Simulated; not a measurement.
# Phonon-limited resistivity of YbCu4Ni (F-43m), part 2 of 3

Aim: how strongly do electrons couple to phonons in YbCu4Ni (F-43m), and what resistivity does that give?

DFT PBEsol, scalar-relativistic, plane waves, PAW; PAW set soft_1.

So far. Step 2 (Relaxing cell and atoms): The largest force is now 5.8e-4 eV/Å and the largest stress component 0.0063 GPa. Step 3 (Relaxing tightly for phonons): The largest force is now 4.5e-4 eV/Å and the largest stress component 0.0015 GPa, small enough for phonons. The relaxed cell has a = 6.858 Å (conventional setting).

## Step 4: Electron–phonon run: q 2×2×2, k 4×4×4, scattering 8×8×8

The cheapest meshes give a first estimate and the cost of a run.

File input.yaml:

```yaml
crystal:
  lattice:
    - [0.0, 3.4288850667, 3.4288850667]
    - [3.4288850667, 0.0, 3.4288850667]
    - [3.4288850667, 3.4288850667, 0.0]
  atoms:
    - { symbol: Yb, position: [0.0, 0.0, 0.0] }
    - { symbol: Cu, position: [0.3760128008, 0.3760128008, 0.3760128008] }
    - { symbol: Cu, position: [0.8719615977, 0.3760128008, 0.3760128008] }
    - { symbol: Cu, position: [0.3760128008, 0.3760128008, 0.8719615977] }
    - { symbol: Cu, position: [0.3760128008, 0.8719615977, 0.3760128008] }
    - { symbol: Ni, position: [0.75, 0.75, 0.75] }
kpoints:
  mp_grid: { grid: [4, 4, 4] }
hamiltonian:
  xc: pbesol
  pseudopotentials: { kind: paw, paw: { folder: soft_1 }, xc_functional: pbe }
scf:
  occupations: { method: methfessel_paxton, width: 0.2 }
output:
  eigenvalues: true
phonons:
  method: dfpt
  qmesh: [2, 2, 2]
  temperatures: { t_max: 1000, t_step: 50 }
  qpath:
    path:
      - [[0.0, 0.0, 0.0], [-0.5, -0.5, 0.0], [-0.375, -0.375, 0.25]]
      - [[-0.375, 0.0, 0.375], [0.0, 0.0, 0.0], [0.0, 0.0, 0.5], [-0.5, -0.25, 0.25], [-0.5, -0.5, 0.0]]
    npoints: 10
  electrical_resistivity:
    mesh: [8, 8, 8]
    temperatures: [20.0, 50.0, 80.0, 100.0, 150.0, 200.0, 273.0, 300.0, 400.0, 500.0, 600.0, 800.0]
  superconductivity: { mesh: [8, 8, 8], eliashberg_equations: false }
  electron_occupations: "off"
```

Command:

```
$ dft run input.yaml --threads 8 --pin off --max-ram 20480MiB --backend cpu --events-out ev --progress --plain --runs-dir out
```

Numbers of over 12 decimals in the logs are rounded to 6 here.

What it wrote:

```text
Warning: phonons: the dynamical matrix that this run interpolates holds no multipole term above the dipole-dipole one, and a site of this crystal is no centre of inversion, so its interpolated transverse optical and acoustic branches and sound speeds can stay off near Gamma, and the density of states and the thermodynamics with them. What a run solves at a wave vector of phonons.qpoints, Gamma apart, where the deck admits one, is free of this, and under fd what a larger phonons.supercell samples
[...]
Crystal: 6 atoms, lattice volume = 80.629 Å³
Basis set: ecut = 420 eV, 1591 PW (Γ), exchange–correlation on 72×72×72 points (8 copies of the dense FFT grid, shifted against one another)
Bands: 71, of which v1, the nominal top of the filled ones, is band 59 counted from 1 (58 counted from 0)
Symmetry: 24 space group operations
k-points: 8 of 64 (time reversal used)
[...]
SCF iter   1: F=—  HF=-45849.384085 eV  |F-HF|=—  |Δ(HF+E_count)|=         —  Δρ=4.52e-1  dr2=1.27e2  ethr=3.10e-3  ⟨swp⟩=5.5  Hψ=2307  notcnv=0  defer=4
[...]
SCF iter  22: F=-45837.302600 eV  HF=-45837.302600 eV  |F-HF|=7.28e-12  |Δ(HF+E_count)|=  2.18e-11  S|Δr|=    0.00e0  Δρ=1.14e-7  dr2=8.06e-12  ethr=1.00e-12  ⟨swp⟩=14.9  Hψ=3962  notcnv=0
SCF 1 converged in 22 iterations: F = -45837.302600 eV  dr2 = 8.06e-12
[...]
SCF iter   2: F=-45837.302600 eV  HF=-45837.302600 eV  |F-HF|=7.28e-12  |Δ(HF+E_count)|=  2.33e-10  S|Δr|=    0.00e0  Δρ=4.60e-8  dr2=2.40e-12  ethr=1.00e-12  ⟨swp⟩=10.8  Hψ=3384  notcnv=0
SCF 2 converged in 2 iterations: F = -45837.302600 eV  dr2 = 2.40e-12
phonons: the bands overlap, so this run is a metal and interpolates without the dipole-dipole term. If the crystal is really an insulator or semiconductor, its LO-TO splitting is missing
NSCF: frozen V_eff on 8 k-points
[...]
DFPT response loops at q = (0, 0, 0) (fractional): preconditioner auto → Kerker (q_TF=auto, 2.907 Å⁻¹) (partly filled bands, converged f_vac=0.000); β = 1.00, the filter's whole step (`scf.mixing.beta` (0.50) is not read by the response loops under this deck's `scf.mixing.preconditioner`; to damp them name `kerker` or `kerker_dos`, under which they read `scf.mixing.beta`, and type it under 1.00, their step now; both keys bind the ground state too); Broyden in place of MSR1
[...]
SCF iter   1: F=—  HF=-45849.384085 eV  |F-HF|=—  |Δ(HF+E_count)|=         —  Δρ=4.52e-1  dr2=1.27e2  ethr=3.10e-3  ⟨swp⟩=5.5  Hψ=2307  notcnv=0  defer=4
[...]
SCF iter  22: F=-45837.302600 eV  HF=-45837.302600 eV  |F-HF|=7.28e-12  |Δ(HF+E_count)|=  2.18e-11  S|Δr|=    0.00e0  Δρ=1.14e-7  dr2=8.06e-12  ethr=1.00e-12  ⟨swp⟩=4.0  Hψ=1999  notcnv=0
SCF 3 converged in 22 iterations: F = -45837.302600 eV  dr2 = 8.06e-12
[...]
SCF converged after 22 iterations
Stability not checked: this state was not tested for a lower state beside it, because cold or Methfessel-Paxton smearing, or corrected tetrahedra, fill the levels in a way that the test cannot read (fill_not_monotonic; see scf.lower_state_search)
Free energy (F): -45837.302600 eV
[...]
Internal energy: -45837.454799 eV  (E = F + TS)
E sigma→0 (E₀):  -45837.340649 eV
Entropy (-TS):   0.152199 eV (25.367 meV/atom)
Fermi energy:    16.755491 eV
[...]
--- Band table (eV; the first three rows and the last of 8) ---
  k-point 0: bands = [... 55 lower, 16.5167, 16.5167, 16.7799, 16.7799, 16.7799, 16.8331, 18.9200, 18.9200, ... 8 higher]
  k-point 1: bands = [... 55 lower, 16.5250, 16.5319, 16.5319, 16.9411, 16.9411, 17.3292, 18.9381, 18.9381, ... 8 higher]
  k-point 2: bands = [... 55 lower, 16.5334, 16.5334, 16.5808, 17.0991, 17.2214, 17.2214, 19.3725, 19.3725, ... 8 higher]
  k-point 7: bands = [... 55 lower, 16.5426, 16.5559, 16.5567, 16.5757, 16.5800, 18.5209, 19.5494, 19.7795, ... 8 higher]
--- Phonons (Γ-DFPT): 3 representative perturbations + reference (Σ response iterations 18) ---
  ASR residual: 5.932e-5 → 0.000e0 eV/Å²; symmetrization residual: 1.765e-7 eV/Å²
  ASR residual per site (eV/Å²): 3.51e-5 5.93e-5 5.93e-5 5.93e-5 5.93e-5 2.26e-5
  Γ frequencies (cm⁻¹): 0.00 0.00 0.00 70.33 70.33 70.33 105.71 105.71 105.71 133.66 133.66 133.66 182.46 182.46 242.00 242.00 242.00 337.31
--- Phonons (arbitrary-q DFPT): 3 irreducible q on the 2×2×2 mesh ---
  q = [0.0000, 0.0000, 0.0000] (star 1, of the zone-centre solve; hermiticity 4.46e-8, symmetrization 2.12e-12): -0.00 -0.00 0.00 70.33 70.33 70.33 105.71 105.71 105.71 133.66 133.66 133.66 182.46 182.46 242.00 242.00 242.00 337.31
  q = [0.0000, 0.0000, -0.5000] (star 4, 5 solved perturbations in 132 linear systems a pass and spin channel, the states on 36 of 64 k-point pairs; hermiticity 4.38e-8, symmetrization 5.37e-12): 58.85 58.85 75.83 86.54 86.54 102.48 102.48 107.53 114.28 155.38 155.38 171.52 177.81 177.81 230.27 230.27 240.16 312.05
[...]
sum rule: each row above includes the acoustic sum rule's correction from the zone centre's row sums; it moved no ω² by more than (0.51 cm⁻¹)²
  mesh force constants: q→R imaginary residual 1.76e-17; ASR residual 5.932e-5 → 0.000e0 eV/Å²; symmetrization residual 1.066e-14 eV/Å²
  interpolated dispersion: 62 rows × 18 modes
  density of states and harmonic sums: on the 16×16×16 q-mesh, interpolated from the force constants of a 2×2×2 supercell (no non-analytic term)
  largest difference from the sums on the solved wave vectors: F 8.87e-2 eV, S 1.21e-4 and C_V 3.23e-5 eV/K
  zero-point energy: 0.163453 eV/cell   skipped modes (ω ≤ 0): 3   left out of the sums: 4.07e-5 of the cell's modes: C_V's classical limit lies that fraction below 3 k_B per atom; for a crystal, a wire or a layer, F and S can be off by more, and a phonons.interpolated_qmesh denser along its periods is the remedy for the sampling
--- Electrical resistivity: potentials and phonons of a 2×2×2 supercell ---
  scattering by harmonic phonons alone, with no dipole-dipole term; scattering by other electrons, impurities, surfaces and spin disorder is left out, and so is spin–orbit coupling
  the resistivity is that of a variational response, whose dependence on the energy is improved iteratively
  at the Fermi level of each mesh (of a tensor a third of its trace):
           mesh   spin    states/(eV spin)  plasma energy (eV)         λ      λ_tr    ħω_log (meV)
          8×8×8                     2.7240              2.2259    0.1142    0.1292          10.808
          4×4×4                     2.1724              1.4238    0.3078    0.3464          12.057
  resistivity on the deck's mesh, µΩ·cm:
     T (K)       trace/3  mesh converged            xx            yy            zz    lowest order   relaxation time
     20.00     1.3668e-1              no     1.3668e-1     1.3668e-1     1.3668e-1       2.5261e-1         1.4188e-1
     50.00      2.4414e0              no      2.4414e0      2.4414e0      2.4414e0        3.0323e0          2.3760e0
     80.00      5.5551e0              no      5.5551e0      5.5551e0      5.5551e0        6.4625e0          5.3710e0
    100.00      7.5876e0              no      7.5876e0      7.5876e0      7.5876e0        8.7138e0          7.3308e0
    150.00      1.2459e1              no      1.2459e1      1.2459e1      1.2459e1        1.4180e1          1.2035e1
    200.00      1.7270e1              no      1.7270e1      1.7270e1      1.7270e1        1.9664e1          1.6688e1
    273.00      2.4713e1              no      2.4713e1      2.4713e1      2.4713e1        2.8345e1          2.3906e1
    300.00      2.7680e1              no      2.7680e1      2.7680e1      2.7679e1        3.1885e1          2.6789e1
    400.00      4.0005e1              no      4.0005e1      4.0005e1      4.0005e1        4.7223e1          3.8793e1
    500.00      5.4640e1              no      5.4640e1      5.4640e1      5.4640e1        6.6752e1          5.3090e1
    600.00      7.1546e1              no      7.1546e1      7.1546e1      7.1546e1        9.0865e1          6.9619e1
    800.00      1.1152e2              no      1.1152e2      1.1152e2      1.1152e2        1.5087e2          1.0878e2
  mean free path at 20 K (of a tensor a third of its trace): 1745 nm by what each carries, 1337 by the Fermi surface alone
  Hall coefficient in a weak field at 20 K (a third of the trace): -3.237e-10 m³/C (how far it moves between the two finest meshes is not known); by each state's relaxation time: -3.225e-10 m³/C; by a constant relaxation time: -2.527e-10 m³/C
[...]
the resistivity times a path that all electrons share, by the Fermi surface of the deck's mesh alone (a third of the trace): 1.828e-15 Ω·m²
  not converged in the mesh (λ; λ_tr; the resistivity at 20 K by 576.84 %; the resistivity at 50 K by 596.65 %; the resistivity at 80 K by 638.41 %; the resistivity at 100 K by 654.72 %; the resistivity at 150 K by 670.14 %; the resistivity at 200 K by 665.93 %; the resistivity at 273 K by 644.12 %; the resistivity at 300 K by 630.28 %; the resistivity at 400 K by 569.09 %; the resistivity at 500 K by 501.68 %; the r [...]
  vibrations of 8 cells: unjudged by the run; compare a larger repeat
  the changes of the potential over all sites missed a rigid shift's by 0.00 % (the site terms' by 0.01 %)
  between the force constants' wavevectors the phonons are obtained by Fourier interpolation alone: phonons.electron_occupations is off
--- Superconductivity: potentials and phonons of a 2×2×2 supercell ---
  pairing by harmonic phonons, in the closed forms alone; spin fluctuations are left out, and so is spin–orbit coupling
           mesh         λ    ħω_log (meV)  μ* declared at (meV)
          8×8×8    0.1142          10.808               12.941
          4×4×4    0.3078          12.057               14.401
  λ by the species' shares of the modes' patterns: Yb 0.0256, Cu 0.0428, Ni 0.0458
  transition temperature on the deck's mesh (K), isotropic and anisotropic, restricted to the Fermi surface (FSR) and over the full bandwidth (FBW), and the last with the density of states resolved in a narrower window:
        μ*   McMillan   Allen–Dynes      iso. FSR      iso. FBW    aniso. FSR    aniso. FBW  narrow window
      0.08      0.000         0.000             -             -             -             -              -
      0.10      0.000         0.000             -             -             -             -              -
      0.12          -             -             -             -             -             -              -
      0.13          -             -             -             -             -             -              -
      0.14          -             -             -             -             -             -              -
      0.16          -             -             -             -             -             -              -
      0.20          -             -             -             -             -             -              -
  not judged without the Eliashberg equations: between neighbouring meshes, the two finest first, λ moves by 169.57 %
  vibrations of 8 cells: unjudged by the run; compare a larger repeat
[...]
```

The job ended after 2.7 min (8 threads of Intel Xeon at 2.70GHz, shared host; peak memory 1.8 GiB; 15 min of CPU time).

Numbers from this step:

| Property | Result |
| --- | --- |
| zero point energy | 0.1635 eV/cell |
| share of imaginary modes in the plain interpolation between solved wavevectors | 0 |
| highest frequency, solved or plainly interpolated | 337.3 cm⁻¹ |
| Debye temperature (second moment) | 301 K |
| resistivity at 300 K | 27.68 μΩ cm |
| coupling constant λ | 0.1142 |
| density of states at the Fermi level | 2.724 states/eV a spin and cell |
| log mean phonon energy ħω_log | 10.81 meV |
| transport coupling constant λ_tr | 0.1292, 0.1292, 0.1292 (xx, yy, zz) |
| Drude plasma energy | 2.226, 2.226, 2.226 eV (xx, yy, zz) |
| resistivity times mean free path | 18.28, 18.28, 18.28 × 10⁻¹⁶ Ω m² (xx, yy, zz) |
| second-moment phonon energy ħω₂ | 12.94 meV |

The Eliashberg function α²F has structure finer than the step of the table below, so its rows give means over 1 meV, whole bins alone (the curve runs from 0.163 to 41.7 meV). Peaks (meV: height): α²F 8.0: 0.0843, 9.3: 0.0913, 10.9: 0.122, 12.9: 0.068, 16.2: 0.0282, 23.0: 0.0294; α²F tr 8.0: 0.107, 9.3: 0.0871, 10.9: 0.161, 12.9: 0.0788, 23.0: 0.0378.

Table of Eliashberg function α²F by phonon energy; means over each step:

```csv
phonon energy (meV),α²F,α²F tr
1,0,0
2,5.6e-5,2.1e-5
3,3.8e-4,2.7e-4
4,0.00138,0.00110
5,0.00404,0.00384
6,0.00994,0.0104
7,0.0309,0.0352
8,0.0688,0.0836
9,0.0680,0.0668
10,0.0727,0.0783
11,0.0805,0.103
12,0.0192,0.0240
13,0.0557,0.0642
14,0.0315,0.0323
15,0.0173,0.0209
16,0.0204,0.0220
17,0.0210,0.0206
18,0.0198,0.0209
19,0.0180,0.0185
20,0.00930,0.00903
21,0.0117,0.0138
22,0.0203,0.0246
23,0.0209,0.0249
24,0.00375,0.00414
25,0,0
26,0.00306,0.00432
27,0.0120,0.0174
28,0.0134,0.0172
29,0.00659,0.00695
30,0.00379,0.00364
31,0.00578,0.00731
32,0.00506,0.00657
33,0.00325,0.00421
34,0.00104,0.00123
35,1.5e-5,2.3e-5
36,0.00156,0.00241
37,0.00269,0.00444
38,0.00281,0.00446
39,0.00232,0.00316
40,0.00142,0.00169
41,7.3e-4,5.6e-4
```

Resistivity, by row:

```csv
T (K),ρ_xx (μΩ cm),ρ_yy,ρ_zz,"ρ by Ziman's lowest order, mean","ρ by relaxation times, mean",within 2 % of the coarser mesh
20,0.1367,0.1367,0.1367,0.2526,0.1419,no
50,2.441,2.441,2.441,3.032,2.376,no
80,5.555,5.555,5.555,6.462,5.371,no
100,7.588,7.588,7.588,8.714,7.331,no
150,12.46,12.46,12.46,14.18,12.04,no
200,17.27,17.27,17.27,19.66,16.69,no
273,24.71,24.71,24.71,28.35,23.91,no
300,27.68,27.68,27.68,31.88,26.79,no
400,40,40,40,47.22,38.79,no
500,54.64,54.64,54.64,66.75,53.09,no
600,71.55,71.55,71.55,90.86,69.62,no
800,111.5,111.5,111.5,150.9,108.8,no
```

By its own test the run is not converged in the mesh. λ = 0.114 and 27.7 μΩ cm at 300 K. The run's own test puts 630 % between its two finest meshes on the component of the resistivity at 300 K that moves most, so it is not converged. By the run's own test λ moves by 170 % between its two finest scattering meshes.

## Step 5: Coupling and resistivity: q 2×2×2, k 6×6×6, scattering 8×8×8

The next rung changes the k mesh of the density and its response.

Changes to input.yaml since step 4:

```diff
@@ -13,3 +13,3 @@
 kpoints:
-  mp_grid: { grid: [4, 4, 4] }
+  mp_grid: { grid: [6, 6, 6] }
 hamiltonian:
@@ -33,3 +33,2 @@
     temperatures: [20.0, 50.0, 80.0, 100.0, 150.0, 200.0, 273.0, 300.0, 400.0, 500.0, 600.0, 800.0]
-  superconductivity: { mesh: [8, 8, 8], eliashberg_equations: false }
-  electron_occupations: "off"
+  superconductivity: { mesh: [8, 8, 8] }
```

What it wrote:

```text
[...]
Crystal: 6 atoms, lattice volume = 80.629 Å³
Basis set: ecut = 420 eV, 1591 PW (Γ), exchange–correlation on 72×72×72 points (8 copies of the dense FFT grid, shifted against one another)
Bands: 71, of which v1, the nominal top of the filled ones, is band 59 counted from 1 (58 counted from 0)
Symmetry: 24 space group operations
k-points: 16 of 216 (time reversal used)
[...]
not converged in the mesh (λ): between neighbouring meshes, the two finest first, λ moves by 88.16 % and the anisotropic transition temperature over the full bandwidth at μ* = 0.13 by nothing (neither mesh has one); converged means that the two finest part by at most 2.00 % and 5.00 %
  vibrations of 8 cells: unjudged by the run; compare a larger repeat
[...]
[key lines of the parts left out:]
SCF converged after 18 iterations
Free energy (F): -45837.318603 eV
Fermi energy:    16.569389 eV
```

Wall time 6.6 min (8 threads); peak memory 7.1 GiB.

This step gave:

| Property | Result |
| --- | --- |
| zero point energy | 0.1648 eV/cell |
| highest frequency, solved or plainly interpolated | 336.7 cm⁻¹ |
| Debye temperature (second moment) | 303 K |
| resistivity at 300 K | 22.8 μΩ cm |
| coupling constant λ | 0.1361 |
| density of states at the Fermi level | 1.928 states/eV a spin and cell |
| log mean phonon energy ħω_log | 11.2 meV |
| transport coupling constant λ_tr | 0.1449, 0.1449, 0.1449 (xx, yy, zz) |
| Drude plasma energy | 2.617, 2.617, 2.617 eV (xx, yy, zz) |
| resistivity times mean free path | 17.93, 17.93, 17.93 × 10⁻¹⁶ Ω m² (xx, yy, zz) |
| second-moment phonon energy ħω₂ | 13.28 meV |

By its own test the run is not converged in the mesh. λ = 0.136 and 22.8 μΩ cm at 300 K, against 0.114 and 27.7 in the run with q 2×2×2, k 4×4×4, scattering 8×8×8 (+19.2 % and -17.6 %). The run's own test puts 704 % between its two finest meshes on the component of the resistivity at 300 K that moves most, more than that change; on the next coarser mesh the mean ρ changes by -9.3 % between the two runs, against -17.6 % on the finest. By the run's own test λ moves by 88 % between its two finest scattering meshes.

[end of part 2 of 3]

[Logs are printed without paths, hosts, clocks, repeated set-up lines and the standing remarks that a program may print on its own settings, such as how far it seeks lower states.]

[Hosts, paths, dates, database ids (printed as entryN), source tags and the programs' standing remarks are cut or masked in the printed files.]
